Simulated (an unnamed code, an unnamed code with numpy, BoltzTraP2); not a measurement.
# Calculated records

```
! title: What limits the mobility in Ba2TeSe (invented, alpha-NaFeO2 type)
! method: DFT PBEsol, scalar-relativistic, plane waves, PAW
! program: the unnamed code and the unnamed code with numpy post-processing
! settings of one run: cutoff 420 eV, 9×9×9 k-mesh, fixed occupations
! cost: 3 runs, 9.1 min in all on 2 threads of AMD EPYC 9R45, shared host (the runs of this entry)
! notes: The structure was built from a prototype and need not be the compound’s stable phase. The continuum model cannot tell whether a carrier traps itself on a few atoms, as holes do in many halides and oxides. Two models stand side by side: the polaron model dresses the carrier and counts polar modes alone, while the relaxation-time model keeps the bare mass and adds acoustic and impurity scattering, so their mobilities need not agree. Hellwarth’s formula also reads low where kT is well under the phonon energy, by about 3kT/2ħω. These are closed-form models on parabolic, isotropic bands, good for trends. [rest of the remark cut]
! electron polaron: α = 1.72, binding 33.2 meV, Hellwarth mobility (polar modes) 47.6 cm²/Vs at 300 K
! hole polaron: α = 2.16, binding 42.2 meV, Hellwarth mobility (polar modes) 18.9 cm²/Vs at 300 K
! electron mobility, model, 300 K, 1e17 cm⁻³: 64.1 cm²/Vs
! hole mobility, model, 300 K, 1e17 cm⁻³: 27.5 cm²/Vs
! electron hydrogenic level: 28.2 meV, effective-mass donor or acceptor, conductivity mass and static constant
! electron bohr radius: 19 Å
! Fröhlich estimate of the gap shift: -73.1 meV, zero-point, weak-coupling estimate
CELL_PARAMETERS angstrom
2.38049 1.37438 7.80770
-2.38049 1.37438 7.80770
0.00000 -2.74875 7.80770
ATOMIC_POSITIONS crystal
Se 0.00000 0.00000 0.00000
Te 0.50000 0.50000 0.50000
Ba 0.25495 0.25495 0.25495
Ba 0.74505 0.74505 0.74505
```

[Launcher and loader lines and one remark on files are left out of these logs.]

[Logs are printed without paths, hosts, clocks, repeated set-up lines and the standing remarks that a program may print on its own settings, such as how far it seeks lower states.]

[Hosts, paths, dates, database ids (printed as entryN), source tags and the programs' standing remarks are cut or masked in the printed files.]
